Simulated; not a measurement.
# PbO (model cell, started as zinc blende): phonon inputs changed

Wanted: the effect of changed and faulty phonon settings on PbO (model cell, started as zinc blende).

Program: an electronic-structure code. Level of theory: DFT PBEsol, scalar-relativistic, plane waves, PAW. Results are calculated unless marked as measured.

The structure was built from a prototype and need not be the compound's stable phase.

## (1) The structure

Symmetry: F-43m, No. 216, cubic system. Conventional cell: a = 5.572 Å, b = 5.572 Å, c = 5.572 Å, α = 90.00°, β = 90.00°, γ = 90.00°. Pb has 4 O at 2.41 Å nearest. O has 4 Pb at 2.41 Å nearest. Farther neighbours and most contacts between anions are not listed.

## (2) Modes at Γ

The cell comes from relaxations at this level that are not shown. The zone centre comes first: it holds the modes that light can see, as far as symmetry allows. The response to a homogeneous field gives the Born charges and the dielectric tensor.

File input.yaml:

```yaml
crystal:
  lattice:
    - [0.0, 2.7862023436, 2.7862023436]
    - [2.7862023436, 0.0, 2.7862023436]
    - [2.7862023436, 2.7862023436, 0.0]
  atoms:
    - { symbol: Pb, position: [0.0, 0.0, 0.0] }
    - { symbol: O, position: [0.25, 0.25, 0.25] }
kpoints:
  mp_grid: { grid: [12, 12, 12] }
hamiltonian:
  xc: pbesol
scf:
  occupations: { method: fixed }
output:
  eigenvalues: true
phonons:
  method: dfpt
  dielectric: true
  rigid_motions: translations
```

Launch:

```bash
dft run input.yaml --threads 4 --pin off --max-ram 7168MiB --backend cpu --events-out ev --progress --plain --runs-dir out
```

Numbers of over 12 decimals in the logs are rounded to 6 here.

Output:

```text
Engine: dft, x86_64-unknown-linux-gnu
Pseudopotentials: kind: paw
Pseudopotential: Pb, paw, valence charge 14, recommended cutoff 420 eV (normal), Pb.paw
Pseudopotential: O, paw, valence charge 6, recommended cutoff 420 eV (normal), O.paw
Functional definition: PBEsol
  exchange = pbesol_x
  correlation = pbesol_c
Crystal: 2 atoms, lattice volume = 43.258 Å³
Basis set: ecut = 420 eV, 869 PW (Γ), exchange–correlation on 54×54×54 points (8 copies of the dense FFT grid, shifted against one another)
Bands: 14, of which v1, the nominal top of the filled ones, is band 10 counted from 1 (9 counted from 0)
Symmetry: 24 space group operations
k-points: 280 of 1728 (irreducible under 4 space group operations, time reversal used)
Non-local potential: Pb, projectors of the file, l = 0: 2, l = 1: 2, l = 2: 2, l = 3: 2
Non-local potential: O, projectors of the file, l = 0: 2, l = 1: 2, l = 2: 1
PAW form: soft (Blöchl's): semilocal exchange-correlation on the pseudo side does not see the compensation charge
PAW frozen core: Pb, regenerated for the run's functional, and the local potential with it (the file was generated under x = pbe(κ = 0.804, μ = 0.219515), c = pbe(β = 0.066725))
PAW frozen core: O, regenerated for the run's functional, and the local potential with it (the file was generated under x = pbe(κ = 0.804, μ = 0.219515), c = pbe(β = 0.066725))
PAW one-centre angular grid: Pb, 590 points (default); XC on 64 Gauss nodes
PAW one-centre angular grid: O, 110 points (default); XC on 64 Gauss nodes
Initial density: superposition of atomic densities (neutral atoms: chi_scale 0, normalization atom), corrected by the library's trained network
Initial wavefunctions: pseudopotential atomic-orbital guess
Functional: x = pbesol(κ = 0.804, μ = 0.123457), c = pbesol(β = 0.046)
SCF iter   1: F=—  HF=-12315.002832 eV  |F-HF|=—  |Δ(HF+E_count)|=         —  Δρ=1.96e-2  dr2=1.73e-1  ethr=1.77e-3  ⟨swp⟩=4.3  Hψ=17929  notcnv=0  defer=429
preconditioner: auto → none  [insulator: Δε(μ)=0.054 eV  Ē_g=16.554 eV  n_scr=14 (ndim 8)  ℏωp=25.2 eV  f_vac=0.078  ε∞_Penn≈3.3]
SCF iter   2: F=—  HF=-12315.028198 eV  |F-HF|=—  |Δ(HF+E_count)|=   2.54e-2  Δρ=2.58e-2  dr2=2.83e-1  ethr=8.66e-4  ⟨swp⟩=2.4  Hψ=9729  notcnv=0  defer=464
SCF iter   3: F=—  HF=-12314.972971 eV  |F-HF|=—  |Δ(HF+E_count)|=   5.52e-2  Δρ=5.99e-3  dr2=1.48e-2  ethr=8.66e-4  ⟨swp⟩=2.0  Hψ=5185  notcnv=0  defer=507
SCF iter   4: F=—  HF=-12314.970358 eV  |F-HF|=—  |Δ(HF+E_count)|=   2.61e-3  Δρ=6.87e-4  dr2=2.81e-4  ethr=7.42e-5  ⟨swp⟩=2.3  Hψ=7307  notcnv=0  defer=535
SCF iter   5: F=—  HF=-12314.970322 eV  |F-HF|=—  |Δ(HF+E_count)|=   3.61e-5  Δρ=1.10e-4  dr2=4.68e-6  ethr=1.41e-6  ⟨swp⟩=2.1  Hψ=4878  notcnv=0  defer=525
SCF iter   6: F=—  HF=-12314.970326 eV  |F-HF|=—  |Δ(HF+E_count)|=   3.37e-6  Δρ=1.18e-5  dr2=6.37e-8  ethr=2.34e-8  ⟨swp⟩=2.0  Hψ=5061  notcnv=0  defer=254
SCF iter   7: F=—  HF=-12314.970326 eV  |F-HF|=—  |Δ(HF+E_count)|=   8.60e-7  Δρ=2.35e-6  dr2=1.84e-9  ethr=3.19e-10  ⟨swp⟩=2.0  Hψ=5104  notcnv=0  defer=133
SCF iter   8: F=-12314.970326 eV  HF=-12314.970326 eV  |F-HF|=1.82e-12  |Δ(HF+E_count)|=   1.81e-9  Δρ=2.04e-7  dr2=1.20e-11  ethr=1.00e-12  ⟨swp⟩=8.7  Hψ=25508  notcnv=0
SCF 1 converged in 8 iterations: F = -12314.970326 eV  dr2 = 1.20e-11
  greatest PAW one-centre occupation: 0.981 electrons in one spin orbital (limit 2), on the Pb atom at site 0 (counted from 0), in its partial waves of l = 2
NSCF: frozen V_eff on 280 k-points
NSCF: frozen V_eff on 8 k-points
DFPT response loops at Γ: preconditioner auto → none (the input reference at scf.mixing.eps_inf says where Resta's filter doesn't serve); β = 0.50; Broyden in place of MSR1
── the response to a field inside a basis, on 12×12×12 k-points: an SCF that follows is theirs, and a resumed run solves both again ──
Bands: 11, of which v1, the nominal top of the filled ones, is band 10 counted from 1 (9 counted from 0)
k-points: 182 of 1728 (irreducible under 6 space group operations, time reversal used)
Initial density: handed on by an earlier stage of this run
Initial wavefunctions: pseudopotential atomic-orbital guess (no wavefunctions were taken with the density)
Eigensolver: Dense (182 Hₖ)
SCF iter   1: F=—  HF=-12314.971328 eV  |F-HF|=—  |Δ(HF+E_count)|=         —  Δρ=3.76e-4  dr2=1.04e-5  ethr=1.00e-1
preconditioner: auto → none  [insulator: Δε(μ)=0.410 eV  Ē_g=13.642 eV  n_scr=14 (ndim 8)  ℏωp=25.2 eV  f_vac=0.052  ε∞_Penn≈4.4]
SCF iter   2: F=—  HF=-12314.971332 eV  |F-HF|=—  |Δ(HF+E_count)|=   3.96e-6  Δρ=2.00e-4  dr2=1.09e-5  ethr=5.21e-8
SCF iter   3: F=—  HF=-12314.971333 eV  |F-HF|=—  |Δ(HF+E_count)|=   4.13e-7  Δρ=1.54e-4  dr2=5.25e-6  ethr=5.21e-8
SCF iter   4: F=-12314.971332 eV  HF=-12314.971332 eV  |F-HF|=1.04e-8  |Δ(HF+E_count)|=   3.65e-7  Δρ=1.35e-5  dr2=2.74e-8  ethr=2.63e-8
SCF 1 converged in 4 iterations: F = -12314.971332 eV  dr2 = 2.74e-8
DFPT response loops at Γ: mixed as the last ones told, above
SCF converged after 8 iterations
Free energy (F): -12314.970326 eV
Harris-Foulkes:  -12314.970326 eV  (|F-HF|=1.82e-12)
Internal energy: -12314.970326 eV  (E = F + TS)
E sigma→0 (E₀):  -12314.970326 eV
Fermi energy:    7.819107 eV
--- Per-component energies (eV) ---
  E_band       = -71.788718
  E_kinetic    = 460.802702
  E_local      = -1521.186339  (includes V_loc(G=0)·N_el)
  E_nonlocal   = 400.514346
  E_hartree    = 590.448687
  E_xc         = -292.049946
  E_vxc        = -226.235742  (∫ρ·V_xc dr)
  E_paw        = -10405.190311  (= ΣΔE_a)
  E_vpaw       = -366.583296  (= ΣTr[D̂ρ^β])
  E_aug_tail   = 0.002373  (compensation charges beyond the density's cutoff)
  E_ewald      = -1548.409244
  E_core_change = 0.097405  (= ΣΔE_core)
  E_smearing   = -0.000000  (= −TS)
  E_closure    = 0.000000  (closes the sum)
  Σ components = -12314.970326   (vs F -12314.970326, Δ=0.00e0)
--- Band table (eV; the first three rows and the last of 280) ---
  k-point 0: bands = [... 6 lower, 0.9497, 5.4513, 5.4513, 5.4513, 13.0827, 13.0827, 13.0827, 15.8865]
  k-point 1: bands = [... 6 lower, 0.8864, 5.4164, 5.4164, 5.4817, 12.4547, 13.1175, 13.1175, 16.5848]
  k-point 2: bands = [... 6 lower, 0.7066, 5.3234, 5.3234, 5.5492, 11.4758, 13.1969, 13.1969, 17.2516]
  k-point 279: bands = [... 6 lower, -0.0836, 3.7933, 3.8725, 7.8191, 10.1453, 11.0766, 12.9365, 16.5007]
--- Phonons (Γ-DFPT): 2 representative perturbations + reference, on 280 of 1728 k-points (Σ response iterations 8) ---
  k mesh reduced under 4 symmetry operations, with k and −k counted as one. Each operation leaves every solved perturbation unchanged. A smaller set is not considered because the run solves the response to a homogeneous field
  ASR residual: 3.117e-5 → 0.000e0 eV/Å²; symmetrization residual: 5.234e-7 eV/Å²
  ASR residual per site (eV/Å²): 3.12e-5 2.51e-5
  Γ frequencies (cm⁻¹): 0.00 0.00 0.00 252.39 252.39 252.39
  ε∞ (high-frequency dielectric tensor):
        8.717338    -0.000000    -0.000000
       -0.000000     8.717338    -0.000000
       -0.000000    -0.000000     8.717338
  ε⁰ (static dielectric tensor: ions relaxed, cell fixed):
       14.148434     0.000000     0.000000
        0.000000    14.148434    -0.000000
        0.000000    -0.000000    14.148434
  ε⁰ − ε∞ (ionic part):
        5.431095     0.000000     0.000000
        0.000000     5.431095    -0.000000
        0.000000    -0.000000     5.431095
  softest optical mode at Γ: 252.39 cm⁻¹; the repairs (sum rule, projections) moved no ω² at Γ by more than (0.69 cm⁻¹)²
  Born effective charges Z* (e; rows j = field, columns β = displacement):
    site 0:
         2.12533    0.00000   -0.00000
        -0.00000    2.12533   -0.00000
         0.00000   -0.00000    2.12533
    site 1:
        -2.12533   -0.00000    0.00000
         0.00000   -2.12533    0.00000
        -0.00000    0.00000   -2.12533
  Z* charge neutrality: 1.169e-3 e pre-enforcement
  solved inside a basis spanned on kpoints, on 12×12×12 k-points, its susceptibility summed on 16×16×16: ε∞ is read to err by 3.0e-2, Z* by 1.5e-2 e (field_mesh: kpoints solves on kpoints); Z* is corrected for what the basis lacks
  optical modes at Γ without the LO–TO term, one row a degenerate level:
      ω (cm⁻¹)  modes    IR ((D/Å)²/amu)
        252.39      3            21.0496
  optical modes at Γ + LO–TO along q̂ = [1.0000, 0.0000, 0.0000]:
      ω (cm⁻¹)  modes    IR ((D/Å)²/amu)
        252.39      2            14.0331
        321.53      1             7.0165
  optical modes at Γ + LO–TO along q̂ = [0.0000, 1.0000, 0.0000]:
      ω (cm⁻¹)  modes    IR ((D/Å)²/amu)
        252.39      2            14.0331
        321.53      1             7.0165
  optical modes at Γ + LO–TO along q̂ = [0.0000, 0.0000, 1.0000]:
      ω (cm⁻¹)  modes    IR ((D/Å)²/amu)
        252.39      2            14.0331
        321.53      1             7.0165
```

Elapsed: 19 s, on 4 threads of Intel Xeon 6975P-C (Granite Rapids), shared host; peak memory 0.97 GiB.

Reading the cycles: dr2 is the Hartree energy of the density residual (eV), the measure of convergence; HF is the Harris–Foulkes estimate of the energy, which meets the free energy F at convergence.

Numbers from this step:

* gap on the k-mesh: 0.3120 eV
* volume per atom: 21.63 Å³
* sum-rule residual before enforcement: 3.12e-5 eV/Å²
* miss of the charge sum rule: 0.001169 e
* estimated error of the dielectric tensor: 0.02974
* estimated error of the Born charges: 0.01542 e
* point group: -43m
* highest optical mode at the zone centre (no LO-TO term): 252.4 cm⁻¹
* lowest optical zone-centre mode: 252.4 cm⁻¹
* mean high-frequency dielectric constant: 8.717
* largest Born charge (third of the trace): 2.125 e
* mean static dielectric constant: 14.15
* top of the zone-centre spectrum with the field: 321.5 cm⁻¹

Without the LO-TO term. Patterns of degenerate modes are one choice out of their space. Modes at Γ, with each element's share of the kinetic energy:

| mode | frequency (cm⁻¹) | symmetry | Pb % | O % |
| --- | --- | --- | --- | --- |
| 1 | 0.0 | acoustic | 93 | 7 |
| 2 | 0.0 | acoustic | 93 | 7 |
| 3 | 0.0 | acoustic | 93 | 7 |
| 4 | 252.4 | T2 | 7 | 93 |
| 5 | 252.4 | T2 | 7 | 93 |
| 6 | 252.4 | T2 | 7 | 93 |

Displacements in mode 6 (252.4 cm⁻¹), the largest set to 1:
```
Pb1  0.00  0.00 -0.08
O2   0.00  0.00  1.00
```

Before it was imposed, the acoustic sum rule was missed by 3.1e-5 eV/Å² and the charge sum rule by 0.0012 e. Small misses are needed for a sound result but don't prove that mesh and cutoff are converged. The lowest optical mode is real, 252 cm⁻¹.

## (3) Phonons on a q mesh

Stability and thermal properties need the whole zone. Linear response on a 4×4×4 q mesh gives force constants as far as a supercell of that size would, and the tensors from the zone-centre run are typed in so that the long-range dipole term is interpolated apart.

input.yaml, the sections that differ from step 2:

```yaml
phonons:
  method: dfpt
  qmesh: [4, 4, 4]
  temperatures: { t_max: 1000, t_step: 50 }
  qpath:
    path:
      - [[0.0, 0.0, 0.0], [-0.5, -0.5, 0.0], [-0.375, -0.375, 0.25]]
      - [[-0.375, 0.0, 0.375], [0.0, 0.0, 0.0], [0.0, 0.0, 0.5], [-0.5, -0.25, 0.25], [-0.5, -0.5, 0.0]]
    npoints: 10
  non_analytic_term:
    high_frequency_dielectric_tensor: [[8.7173, 0.0, 0.0], [0.0, 8.7173, 0.0], [0.0, 0.0, 8.7173]]
    born_effective_charges:
      - { species: Pb, tensor: [[2.1253, 0.0, 0.0], [0.0, 2.1253, 0.0], [0.0, 0.0, 2.1253]] }
      - { species: O, tensor: [[-2.1253, 0.0, 0.0], [0.0, -2.1253, 0.0], [0.0, 0.0, -2.1253]] }
    source: "zone-centre run at this cell"
# crystal, kpoints, hamiltonian, scf, output: as in step 2
```

Output:

```text
Warning: phonons: the dynamical matrix that this run interpolates holds no multipole term above the dipole-dipole one, and a site of this crystal is no centre of inversion, so its interpolated transverse optical and acoustic branches and sound speeds can stay off near Gamma, and the density of states and the thermodynamics with them. What a run solves at a wave vector of phonons.qpoints, Gamma apart, where the deck admits one, is free of this, and under fd what a larger phonons.supercell samples
[...]
Crystal: 2 atoms, lattice volume = 43.258 Å³
Basis set: ecut = 420 eV, 869 PW (Γ), exchange–correlation on 54×54×54 points (8 copies of the dense FFT grid, shifted against one another)
Bands: 14, of which v1, the nominal top of the filled ones, is band 10 counted from 1 (9 counted from 0)
Symmetry: 24 space group operations
k-points: 72 of 1728 (time reversal used)
[...]
SCF iter   1: F=—  HF=-12315.002850 eV  |F-HF|=—  |Δ(HF+E_count)|=         —  Δρ=1.96e-2  dr2=1.73e-1  ethr=1.77e-3  ⟨swp⟩=4.3  Hψ=4615  notcnv=0  defer=107
[...]
SCF iter   9: F=-12314.970326 eV  HF=-12314.970326 eV  |F-HF|=0.00e0  |Δ(HF+E_count)|=  3.64e-12  Δρ=2.87e-8  dr2=5.15e-13  ethr=1.00e-12  ⟨swp⟩=7.3  Hψ=5562  notcnv=0
SCF 1 converged in 9 iterations: F = -12314.970326 eV  dr2 = 5.15e-13
[...]
NSCF: frozen V_eff on 72 k-points
[...]
DFPT response loops at q = (0, 0, 0) (fractional): preconditioner auto → none (the input reference at scf.mixing.eps_inf says where Resta's filter doesn't serve); β = 0.50; Broyden in place of MSR1
[...]
SCF converged after 9 iterations
Free energy (F): -12314.970326 eV
[...]
Internal energy: -12314.970326 eV  (E = F + TS)
E sigma→0 (E₀):  -12314.970326 eV
Fermi energy:    7.819108 eV
[...]
--- Band table (eV; the first three rows and the last of 72) ---
  k-point 0: bands = [... 6 lower, 0.9497, 5.4513, 5.4513, 5.4513, 13.0827, 13.0827, 13.0827, 15.8865]
  k-point 1: bands = [... 6 lower, 0.8864, 5.4164, 5.4164, 5.4817, 12.4547, 13.1175, 13.1175, 16.5848]
  k-point 2: bands = [... 6 lower, 0.7066, 5.3234, 5.3234, 5.5492, 11.4758, 13.1969, 13.1969, 17.2516]
  k-point 71: bands = [... 6 lower, -0.0836, 3.7933, 3.8725, 7.8191, 10.1453, 11.0766, 12.9365, 16.5007]
--- Phonons (Γ-DFPT): 2 representative perturbations + reference (Σ response iterations 7) ---
  ASR residual: 3.147e-5 → 0.000e0 eV/Å²; symmetrization residual: 1.220e-6 eV/Å²
  ASR residual per site (eV/Å²): 3.15e-5 2.91e-5
  Γ frequencies (cm⁻¹): 0.00 0.00 0.00 252.39 252.39 252.39
--- Phonons (arbitrary-q DFPT): 8 irreducible q on the 4×4×4 mesh ---
  q = [0.0000, 0.0000, 0.0000] (star 1, of the zone-centre solve; hermiticity 7.01e-7, symmetrization 1.32e-12): -0.00 0.00 0.00 252.39 252.39 252.39
  q = [0.0000, 0.0000, 0.2500] (star 8, 2 solved perturbations on 936 of 1728 k-point pairs; hermiticity 7.26e-7, symmetrization 7.14e-13): -1.35 -1.35 73.01 234.38 234.38 318.68
[...]
q = [0.0000, 0.2500, 0.2500] (star 6, 4 solved perturbations in 1608 linear systems a pass and spin channel, the states on 510 of 1728 k-point pairs; hermiticity 1.06e-6, symmetrization 1.98e-13): -56.01 -56.01 82.34 168.66 168.66 346.57
[...]
sum rule: each row above includes the acoustic sum rule's correction from the zone centre's row sums; it moved no ω² by more than (0.70 cm⁻¹)²
  mesh force constants: q→R imaginary residual 8.60e-19; ASR residual 3.147e-5 → 0.000e0 eV/Å²; symmetrization residual 5.329e-15 eV/Å²
  interpolated dispersion: 63 rows × 6 modes
  density of states and harmonic sums: on the 20×20×20 q-mesh, interpolated from the force constants of a 4×4×4 supercell (with the dipole–dipole term of supplied tensors)
  largest difference from the sums on the solved wave vectors: F 1.95e-2 eV, S 1.97e-5 and C_V 1.41e-6 eV/K
  zero-point energy: 0.046772 eV/cell   skipped modes (ω ≤ 0): 432, of them read as no rigid motion or as one in doubt: 429 (1.704e0 modes/cell left out, lowest -140.56 cm⁻¹)   left out of the sums: 2.84e-1 of the cell's modes: C_V's classical limit lies that fraction below 3 k_B per atom; for a crystal, a wire or a layer, F and S can be off by more, and a phonons.interpolated_qmesh denser along its periods is the remedy for the sampling
```

Elapsed: 2 min, on 4 threads; peak memory 2.5 GiB.

This step gave:

```yaml
sum_rule_residual_before_enforcement: 3.15e-5 eV/Å²
lowest_frequency_on_the_path: -140.6 cm⁻¹
highest_frequency_on_the_path_or_at_a_solved_wavevector: 348 cm⁻¹
lowest_mode_on_the_q_mesh_acoustic_modes_at_gamma_apart: -140.6 cm⁻¹
```

Frequencies (cm⁻¹) solved at each irreducible wavevector; negative means imaginary. Frequencies by wavevector, by row:

| q in reciprocal lattice units | star | mode 1 | mode 2 | mode 3 | mode 4 | mode 5 | mode 6 |
| --- | --- | --- | --- | --- | --- | --- | --- |
| 0 0 0 | 1 | 0 | 0 | 0 | 252.4 | 252.4 | 252.4 |
| 0 0 0.25 | 8 | -1.4 | -1.4 | 73 | 234.4 | 234.4 | 318.7 |
| 0 0 -0.5 | 4 | 13.7 | 13.7 | 120.7 | 207.5 | 207.5 | 305.7 |
| 0 0.25 0.25 | 6 | -56 | -56 | 82.3 | 168.7 | 168.7 | 346.6 |
| 0 0.25 -0.5 | 24 | -73.1 | -64.2 | 113.2 | 124.9 | 140.5 | 329.9 |
| 0 0.25 -0.25 | 12 | -58.2 | 4.8 | 99.3 | 144.4 | 203.4 | 320.5 |
| 0 -0.5 -0.5 | 3 | -140.6 | -140.6 | 97.1 | 97.1 | 118.6 | 344.1 |
| 0.25 -0.5 -0.25 | 6 | -119.8 | -90.2 | 104.8 | 114.9 | 118.7 | 323.4 |

Symmetry leaves 8 wavevectors to solve. The lowest mode among them, the acoustic zeros apart, lies at q = (0, -0.5, -0.5) and is imaginary, 140.6i cm⁻¹, so the energy falls along it.

(Continued in part 2 of 2.)

[Logs are printed without paths, hosts, clocks, repeated set-up lines and the standing remarks that a program may print on its own settings, such as how far it seeks lower states.]

[Hosts, paths, dates, database ids (printed as entryN), source tags and the programs' standing remarks are cut or masked in the printed files.]
